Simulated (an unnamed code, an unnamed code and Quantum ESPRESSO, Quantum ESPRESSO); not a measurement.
## Computing U for Mn in MnI2 monolayer

Wanted: U for Mn in MnI2 monolayer without fitting to experiment, with its cost and its spread between recipes.

Program: the unnamed code and Quantum ESPRESSO 7.5. Level of theory: functionals named at each step; plane waves, U on orthogonalised atomic orbitals unless named otherwise, collinear spin, no spin–orbit coupling. Results are calculated unless marked as measured.

## 1. The starting structure

The cell holds 3 atoms: 1 Mn and 2 I. Its edges and angles: a = 4.160 Å, b = 4.160 Å, c = 18.410 Å, α = 90.0°, β = 90.0°, γ = 120.0°. It derives from MnI2. one layer cut from the bulk crystal, unrelaxed, 15 A of vacuum. Vacuum lies along c.

## 2. The magnetic state

The response depends on the magnetic state, so a state is chosen first, with a typed U.

2 starts were run under PBE with U = 3.8 eV on Mn d, ortho-atomic projectors, Quantum ESPRESSO with GBRV potentials; the lowest per atom is taken, and its run is shown. Energies are taken at zero occupation width.

pw.in

```
&control
  calculation = 'scf'
  prefix = 'pw'
  outdir = './tmp/'
  pseudo_dir = './pseudo/'
  verbosity = 'low'
/
&system
  ibrav = 0
  nat = 3
  ntyp = 2
  ecutwfc = 45
  ecutrho = 360
  nbnd = 25
  occupations = 'smearing'
  smearing = 'fd'
  degauss = 0.00367493
  nspin = 2
  starting_magnetization(1) = 0.3000
/
&electrons
  conv_thr = 7.5e-09
  electron_maxstep = 120
  mixing_beta = 0.3
  mixing_mode = 'plain'
/
ATOMIC_SPECIES
  Mn 54.9380 Mn.upf
  I 126.9045 I.upf
CELL_PARAMETERS angstrom
  4.16000019 0.00000000 0.00000000
  -2.08000009 3.60266584 0.00000000
  0.00000000 0.00000000 18.41000000
ATOMIC_POSITIONS crystal
  Mn 0.00000000 0.00000000 0.50000000
  I 0.66666667 0.33333333 0.59261300
  I 0.33333333 0.66666667 0.40738700
K_POINTS automatic
  6 6 1 0 0 0
HUBBARD {ortho-atomic}
U Mn-3d 3.8
```

On the command line:

```console
> OMP_NUM_THREADS=1 mpirun -n 4 pw.x -nk 4 -in pw.in > pw.out
```

What it wrote:

```text
Program PWSCF v.7.5 starts
[...]
unit-cell volume          =    1861.9487 (a.u.)^3
     number of atoms/cell      =            3
[...]
number of electrons       =        29.00
     number of Kohn-Sham states=           25
     kinetic-energy cutoff     =      45.0000  Ry
     charge density cutoff     =     360.0000  Ry
     scf convergence threshold =      7.5E-09
[...]
Exchange-correlation= SLA  PW   PBE  PBE
[...]
Hubbard projectors: ortho-atomic
     Hubbard parameters of DFT+U (Dudarev formulation) in eV:
[...]
atomic species   magnetization
[...]
12 Sym. Ops., with inversion, found
[...]
number of k points=     7  Fermi-Dirac smearing, width (Ry)=  0.0037
[...]
Number of occupied Hubbard levels =    5.0000
     Atomic wfc used for Hubbard projectors are orthogonalized
[...]
iteration #  1     ecut=    45.00 Ry     beta= 0.30
[...]
Number of occupied Hubbard levels =    5.1138
[...]
total energy              =    -342.52542242 Ry
     estimated scf accuracy    <       0.20269290 Ry
     total magnetization       =     5.00 Bohr mag/cell
     absolute magnetization    =     5.00 Bohr mag/cell
     iteration #  2     ecut=    45.00 Ry     beta= 0.30
[...]
total energy              =    -342.55940077 Ry
     estimated scf accuracy    <       0.02426690 Ry
[...]
-2.0729   1.2609   2.3257   3.3452   3.4614   4.2002   4.2002   4.4429
     5.5797
          k = 0.0000 0.1925 0.0000 (  9549 PWs)   bands (ev):
[...]
5.4136
          k = 0.0000 0.3849 0.0000 (  9484 PWs)   bands (ev):
[...]
5.5063
          k = 0.0000-0.5774 0.0000 (  9466 PWs)   bands (ev):
[...]
------ SPIN DOWN ----------
[...]
k = 0.0000-0.5774 0.0000 (  9466 PWs)   bands (ev):
[...]
k = 0.1667 0.4811 0.0000 (  9500 PWs)   bands (ev):
[...]
6.3393
          k = 0.3333 0.5774 0.0000 (  9504 PWs)   bands (ev):
[...]
-4.8487  -4.3303  -3.4955  -3.4955   1.2857   1.4350   1.4350   1.5497
     1.5497   2.7400   4.3481   4.3481   5.8033   6.0297   6.3358   6.3358
     6.5082
     the Fermi energy is    -0.8501 ev
!    total energy              =    -342.56861069 Ry
     estimated scf accuracy    <          5.6E-10 Ry
     smearing contrib. (-TS)   =      -0.00000000 Ry
     internal energy E=F+TS    =    -342.56861069 Ry
     The total energy is F=E-TS. E is the sum of the following terms:
     one-electron contribution =    -814.75345662 Ry
     hartree contribution      =     408.32673707 Ry
     xc contribution           =    -123.51865991 Ry
     ewald contribution        =     187.34377479 Ry
     Hubbard energy            =       0.03299398 Ry
     total magnetization       =     5.00 Bohr mag/cell
     absolute magnetization    =     5.00 Bohr mag/cell
     convergence has been achieved in  11 iterations
=------------------------------------------------------------------------------=
   JOB DONE.
=------------------------------------------------------------------------------=
```

Elapsed: 41 s, on 4 MPI ranks of Arm Neoverse V1, shared host; peak memory 1.4 GiB; 2.7 min of CPU time.

| start | atoms | final state | energy (meV an atom) |
| --- | --- | --- | --- |
| parallel + | 3 | ferromagnetic | 0.0 |
| compensated q=(0,1/2,0) +− | 6 | antiferromagnetic | 0.3 |

Spin moment in the sphere by atom:

| atom | spin moment in the sphere (μB) |
| --- | --- |
| Mn1 | 4.65 |
| I2 | 0.04 |
| I3 | 0.04 |

## 3. Reference state for the response (PBE, q = 0 alone, QE, GBRV)

The response needs a tightly converged ground state with the Hubbard machinery on and a vanishing or chosen U.

The potential files are GBRV's for PBE; pw.x takes the functional from them.

pw.in: that of step 2 with these lines changed.

```diff
@@ -13,3 +13,3 @@
   ecutrho = 360
-  nbnd = 25
+  nbnd = 26
   occupations = 'smearing'
@@ -18,6 +18,6 @@
   nspin = 2
-  starting_magnetization(1) = 0.3000
+  starting_magnetization(1) = 0.3400
 /
 &electrons
-  conv_thr = 7.5e-09
+  conv_thr = 7.5e-12
   electron_maxstep = 120
@@ -38,4 +38,4 @@
 K_POINTS automatic
-  6 6 1 0 0 0
+  5 5 1 0 0 0
 HUBBARD {ortho-atomic}
-U Mn-3d 3.8
+U Mn-3d 1e-08
```

What it wrote:

```text
[banner, memory and clock lines left out]
Program PWSCF v.7.5 starts
[...]
unit-cell volume          =    1861.9487 (a.u.)^3
     number of atoms/cell      =            3
[...]
number of electrons       =        29.00
     number of Kohn-Sham states=           26
     kinetic-energy cutoff     =      45.0000  Ry
     charge density cutoff     =     360.0000  Ry
     scf convergence threshold =      7.5E-12
[...]
Exchange-correlation= SLA  PW   PBE  PBE
[...]
Hubbard projectors: ortho-atomic
     Hubbard parameters of DFT+U (Dudarev formulation) in eV:
[...]
atomic species   magnetization
[...]
12 Sym. Ops., with inversion, found
[...]
number of k points=     5  Fermi-Dirac smearing, width (Ry)=  0.0037
[...]
Number of occupied Hubbard levels =    5.0000
     Atomic wfc used for Hubbard projectors are orthogonalized
[...]
iteration #  1     ecut=    45.00 Ry     beta= 0.30
[...]
Number of occupied Hubbard levels =    5.1842
[...]
total energy              =    -342.56355914 Ry
     estimated scf accuracy    <       0.20181601 Ry
     total magnetization       =     5.00 Bohr mag/cell
     absolute magnetization    =     5.00 Bohr mag/cell
     iteration #  2     ecut=    45.00 Ry     beta= 0.30
[...]
total energy              =    -342.59901218 Ry
     estimated scf accuracy    <       0.02934323 Ry
[...]
Number of occupied Hubbard levels =    5.3738
 ------ SPIN UP ------------
          k = 0.0000 0.0000 0.0000 (  9573 PWs)   bands (ev):
   -83.2085 -51.9474 -51.9474 -51.9377 -14.4284 -13.9333  -5.8986  -4.9772
    -4.9772  -4.2712  -4.2712  -3.9830  -3.3039  -2.5595  -2.5595  -1.7113
    -1.7113   1.3560   2.4202   3.3230   3.4237   4.3604   4.3604   4.4339
     5.5478   6.3894
          k = 0.0000 0.2309 0.0000 (  9513 PWs)   bands (ev):
[...]
5.4332   5.8712
          k = 0.0000 0.4619 0.0000 (  9470 PWs)   bands (ev):
[...]
5.9322   6.8472
[...]
------ SPIN DOWN ----------
[...]
k = 0.2000 0.3464 0.0000 (  9470 PWs)   bands (ev):
[...]
5.7484   6.2346
          k = 0.2000 0.5774 0.0000 (  9470 PWs)   bands (ev):
[...]
-4.3655  -3.9764  -3.6587  -3.5264  -0.1133   0.1732   0.1762   0.5480
     0.7379   2.6206   4.1183   4.5486   5.2264   5.3516   6.2228   6.3005
     6.4015   6.9155
     the Fermi energy is    -1.0975 ev
!    total energy              =    -342.60940177 Ry
     estimated scf accuracy    <          5.9E-13 Ry
     smearing contrib. (-TS)   =      -0.00000005 Ry
     internal energy E=F+TS    =    -342.60940172 Ry
     The total energy is F=E-TS. E is the sum of the following terms:
     one-electron contribution =    -815.39446036 Ry
     hartree contribution      =     408.94668309 Ry
     xc contribution           =    -123.50539925 Ry
     ewald contribution        =     187.34377479 Ry
     Hubbard energy            =       0.00000000 Ry
     total magnetization       =     5.00 Bohr mag/cell
     absolute magnetization    =     5.00 Bohr mag/cell
     convergence has been achieved in  15 iterations
```

Run time: 47 s. Hardware: 4 MPI ranks; peak memory 1.4 GiB; 3.1 min of CPU time.

This step gave:

| Item | Value |
| --- | --- |
| magnetization | 5 μB |
| final state | ferromagnetic |
| largest moment | 4.497 μB |

## 4. Reference state for the response, fixed occupations (PBE, q = 0 alone, QE, GBRV)

hp.x divides by the density of states at the Fermi energy when occupations are smeared, so a state with whole occupations is run again with fixed ones.

pw.in: that of step 3 with these lines changed.

```diff
@@ -14,7 +14,5 @@
   nbnd = 26
-  occupations = 'smearing'
-  smearing = 'fd'
-  degauss = 0.00367493
+  occupations = 'fixed'
+  tot_magnetization = 5
   nspin = 2
-  starting_magnetization(1) = 0.3400
 /
@@ -25,2 +23,4 @@
   mixing_mode = 'plain'
+  startingpot = 'file'
+  startingwfc = 'file'
 /
```

What it wrote:

```text
[banner, memory and clock lines left out]
Program PWSCF v.7.5 starts
[...]
unit-cell volume          =    1861.9487 (a.u.)^3
     number of atoms/cell      =            3
[...]
number of electrons       =        29.00 (up:  17.00, down:  12.00)
     number of Kohn-Sham states=           26
     kinetic-energy cutoff     =      45.0000  Ry
     charge density cutoff     =     360.0000  Ry
     scf convergence threshold =      7.5E-12
[...]
Exchange-correlation= SLA  PW   PBE  PBE
[...]
Hubbard projectors: ortho-atomic
     Hubbard parameters of DFT+U (Dudarev formulation) in eV:
[...]
atomic species   magnetization
[...]
12 Sym. Ops., with inversion, found
[...]
number of k points=     5
[...]
Number of occupied Hubbard levels =    5.3738
     Atomic wfc used for Hubbard projectors are orthogonalized
[...]
iteration #  1     ecut=    45.00 Ry     beta= 0.30
[...]
Number of occupied Hubbard levels =    5.3738
[...]
Magnetic moment per site  (integrated on atomic sphere of radius R)
     atom   1 (R=0.292)  charge= 13.5837  magn=  4.4973
     atom   2 (R=0.292)  charge=  4.7181  magn=  0.0978
     atom   3 (R=0.292)  charge=  4.7181  magn=  0.0978
     End of self-consistent calculation
     =================== HUBBARD OCCUPATIONS ===================
     ------------------------ ATOM    1 ------------------------
     Tr[ns(  1)] (up, down, total) =   4.98347  0.39033  5.37380
[...]
occupation matrix ns (before diag.):
[...]
0.000 -0.000 -0.059  0.069 -0.000
       0.000 -0.059  0.000 -0.000  0.069
     Number of occupied Hubbard levels =    5.3738
 ------ SPIN UP ------------
          k = 0.0000 0.0000 0.0000 (  9573 PWs)   bands (ev):
   -83.2085 -51.9474 -51.9474 -51.9377 -14.4284 -13.9333  -5.8986  -4.9772
    -4.9772  -4.2712  -4.2712  -3.9830  -3.3039  -2.5595  -2.5595  -1.7113
    -1.7113   1.3560   2.4202   3.3229   3.4237   4.3604   4.3604   4.4339
     5.5477   6.3894
          k = 0.0000 0.2309 0.0000 (  9513 PWs)   bands (ev):
[...]
5.4332   5.8711
          k = 0.0000 0.4619 0.0000 (  9470 PWs)   bands (ev):
[...]
5.9321   6.8472
[...]
------ SPIN DOWN ----------
[...]
k = 0.2000 0.3464 0.0000 (  9470 PWs)   bands (ev):
[...]
5.7484   6.2346
          k = 0.2000 0.5774 0.0000 (  9470 PWs)   bands (ev):
[...]
-4.3655  -3.9764  -3.6587  -3.5264  -0.1133   0.1732   0.1762   0.5479
     0.7379   2.6205   4.1183   4.5486   5.2264   5.3516   6.2227   6.3004
     6.4015   6.9154
     highest occupied, lowest unoccupied level (ev):    -1.7113   -0.4404
!    total energy              =    -342.60940177 Ry
     estimated scf accuracy    <          5.1E-12 Ry
     The total energy is the sum of the following terms:
     one-electron contribution =    -815.39451213 Ry
     hartree contribution      =     408.94673861 Ry
     xc contribution           =    -123.50540304 Ry
     ewald contribution        =     187.34377479 Ry
     Hubbard energy            =       0.00000000 Ry
     total magnetization       =     5.00 Bohr mag/cell
     absolute magnetization    =     5.00 Bohr mag/cell
     convergence has been achieved in   1 iterations
```

Run time: 6.4 s. Hardware: 4 MPI ranks; peak memory 1.1 GiB.

Read from the output:

| Item | Value |
| --- | --- |
| magnetization | 5 μB |
| final state | ferromagnetic |
| largest moment | 4.497 μB |

## 5. PBE, q = 0 alone, QE, GBRV

The cheapest recipe shifts the site in the one cell. hp.x does this by perturbation theory on a saved ground state with a vanishing U.

hp.in

```
&inputhp
  prefix = 'pw'
  outdir = './tmp/'
  nq1 = 1, nq2 = 1, nq3 = 1
  conv_thr_chi = 1.0e-06
  iverbosity = 2
/
```

On the command line:

```console
> OMP_NUM_THREADS=1 mpirun -n 4 hp.x -nk 4 -in hp.in > hp.out
```

What it wrote:

```text
[banner, memory and clock lines left out]
Program HP v.7.5 starts
[...]
Calculation of Hubbard parameters using the HP code based on DFPT
[...]
Exchange-correlation= PBE
[...]
unit-cell volume          =     1861.9487 (a.u.)^3
     number of atoms/cell      =             3
[...]
Input Hubbard parameters (in eV):
[...]
The grid of q-points ( 1, 1, 1)  (  1 q-points ) :
[...]
Calculation for q #   1 = (   0.0000000   0.0000000   0.0000000 )
[...]
G cutoff =  563.5432  ( 214813 G-vectors)     FFT grid: ( 48, 48,216)
     G cutoff =  281.7716  (  75977 G-vectors)  smooth grid: ( 36, 36,150)
[...]
Atomic wfc used for the projector on the Hubbard manifold are orthogonalized
[...]
atom #  1   q point #   1   iter #   1
      chi:   1  -0.1563760250
[...]
atom #  1   q point #   1   iter #   2
      chi:   1  -0.0701048961   residue:    0.0862711289
[...]
atom #  1   q point #   1   iter #   3
      chi:   1  -0.0952970073   residue:    0.0251921113
[...]
atom #  1   q point #   1   iter #   4
      chi:   1  -0.0986967643   residue:    0.0033997570
[...]
atom #  1   q point #   1   iter #   5
      chi:   1  -0.0980899483   residue:    0.0006068160
[...]
atom #  1   q point #   1   iter #   6
      chi:   1  -0.0985251086   residue:    0.0004351603
[...]
atom #  1   q point #   1   iter #   7
      chi:   1  -0.0987514948   residue:    0.0002263862
[...]
atom #  1   q point #   1   iter #   8
      chi:   1  -0.0987909204   residue:    0.0000394256
[...]
atom #  1   q point #   1   iter #   9
      chi:   1  -0.0987938851   residue:    0.0000029646
[...]
atom #  1   q point #   1   iter #  10
      chi:   1  -0.0987904975   residue:    0.0000033875
[...]
atom #  1   q point #   1   iter #  11
      chi:   1  -0.0987911356   residue:    0.0000006381
[...]
CONVERGENCE HAS BEEN REACHED
[...]
q #   1 =  0.000000000   0.000000000   0.000000000
     Post-processing calculation of Hubbard parameters ...
[...]
```

Wall time 1.9 min (4 MPI ranks); peak memory 1.8 GiB.

Site by site:

| site | electrons | χ₀ (1/eV) | χ (1/eV) | U (eV) |
| --- | --- | --- | --- | --- |
| Mn (site 1 of hp.x) | 5.374 | -0.1564 | -0.09879 | 3.73 |

For Mn the on-site elements alone give 1/χ₀ − 1/χ = 3.73 eV, and the program reports 3.73 eV from the full matrices.

Hubbard_parameters.dat:

```text
=-------------------------------------------------------------------------------=

                                 Hubbard U parameters:

       site n.  type  label  spin  new_type  new_label  manifold  Hubbard U (eV)
         1        1   Mn       1      1         Mn         3d       3.7275

  =-------------------------------------------------------------------------------=

          chi0 matrix :
   -0.156376

          chi matrix :
   -0.098791

        chi0^{-1} matrix :
   -6.394842

        chi^{-1} matrix :
  -10.122366

         Hubbard matrix :
    3.727523
```

U on Mn is 3.73 eV. All images of the site are shifted together here, so the value is not converged.

The response is measured on a state that is ferromagnetic, 4.5 μB.

## 6. SCF at the computed U (PBE+U (3.73 eV, computed), QE, GBRV)

A last run at the computed value shows what it does to the state.

pw.in: that of step 4 with these lines changed.

```diff
@@ -14,8 +14,10 @@
   nbnd = 26
-  occupations = 'fixed'
-  tot_magnetization = 5
+  occupations = 'smearing'
+  smearing = 'fd'
+  degauss = 0.00367493
   nspin = 2
+  starting_magnetization(1) = 0.3400
 /
 &electrons
-  conv_thr = 7.5e-12
+  conv_thr = 7.5e-09
   electron_maxstep = 120
@@ -23,4 +25,2 @@
   mixing_mode = 'plain'
-  startingpot = 'file'
-  startingwfc = 'file'
 /
@@ -40,2 +40,2 @@
 HUBBARD {ortho-atomic}
-U Mn-3d 1e-08
+U Mn-3d 3.73
```

On the command line:

```console
> OMP_NUM_THREADS=1 mpirun -n 4 pw.x -nk 4 -in pw.in > pw.out
```

What it wrote:

```text
[banner, memory and clock lines left out]
Program PWSCF v.7.5 starts
[...]
unit-cell volume          =    1861.9487 (a.u.)^3
     number of atoms/cell      =            3
[...]
number of electrons       =        29.00
     number of Kohn-Sham states=           26
     kinetic-energy cutoff     =      45.0000  Ry
     charge density cutoff     =     360.0000  Ry
[...]
The total energy is F=E-TS. E is the sum of the following terms:
     one-electron contribution =    -814.76478807 Ry
     hartree contribution      =     408.33868102 Ry
     xc contribution           =    -123.51925789 Ry
     ewald contribution        =     187.34377479 Ry
     Hubbard energy            =       0.03265181 Ry
     total magnetization       =     5.00 Bohr mag/cell
     absolute magnetization    =     5.00 Bohr mag/cell
     convergence has been achieved in  11 iterations
[key lines of the parts left out:]
!    total energy              =    -342.56893834 Ry
the Fermi energy is    -0.4357 ev
```

Elapsed: 35 s, on 4 MPI ranks; peak memory 1.4 GiB.

Read from the output:

```
magnetization  : 5 μB
final state    : ferromagnetic
largest moment : 4.651 μB
```

## 7. Reference state for the response (PBE, q-mesh 2×2×1, QE, GBRV)

The response needs a tightly converged ground state with the Hubbard machinery on and a vanishing or chosen U.

pw.in: that of step 6 with these lines changed.

```diff
@@ -21,3 +21,3 @@
 &electrons
-  conv_thr = 7.5e-09
+  conv_thr = 7.5e-12
   electron_maxstep = 120
@@ -38,4 +38,4 @@
 K_POINTS automatic
-  5 5 1 0 0 0
+  6 6 1 0 0 0
 HUBBARD {ortho-atomic}
-U Mn-3d 3.73
+U Mn-3d 1e-08
```

What it wrote:

```text
[banner, memory and clock lines left out]
Program PWSCF v.7.5 starts
[...]
unit-cell volume          =    1861.9487 (a.u.)^3
     number of atoms/cell      =            3
[...]
number of electrons       =        29.00
     number of Kohn-Sham states=           26
     kinetic-energy cutoff     =      45.0000  Ry
     charge density cutoff     =     360.0000  Ry
[...]
The total energy is F=E-TS. E is the sum of the following terms:
     one-electron contribution =    -815.39486032 Ry
     hartree contribution      =     408.94594976 Ry
     xc contribution           =    -123.50456796 Ry
     ewald contribution        =     187.34377479 Ry
     Hubbard energy            =       0.00000000 Ry
     total magnetization       =     5.00 Bohr mag/cell
     absolute magnetization    =     5.00 Bohr mag/cell
     convergence has been achieved in  15 iterations
[key lines of the parts left out:]
!    total energy              =    -342.60970377 Ry
the Fermi energy is    -1.0996 ev
```

Wall time 55 s (4 MPI ranks); peak memory 1.4 GiB; 3.6 min of CPU time.

This step gave:

```yaml
magnetization: 5 μB
final_state: ferromagnetic
largest_moment: 4.497 μB
```

[end of part 1 of 3]

[Logs and program files are shortened in this print: banners, set-up blocks, solver, clock and traceback lines can be left out without a mark of their own.]

[Logs are printed without paths, hosts, clocks, repeated set-up lines and the standing remarks that a program may print on its own settings, such as how far it seeks lower states.]

[Hosts, paths, dates, database ids (printed as entryN), source tags and the programs' standing remarks are cut or masked in the printed files.]

[Where a cell is said to come from a database of computed structures, the database is the Materials Project.]
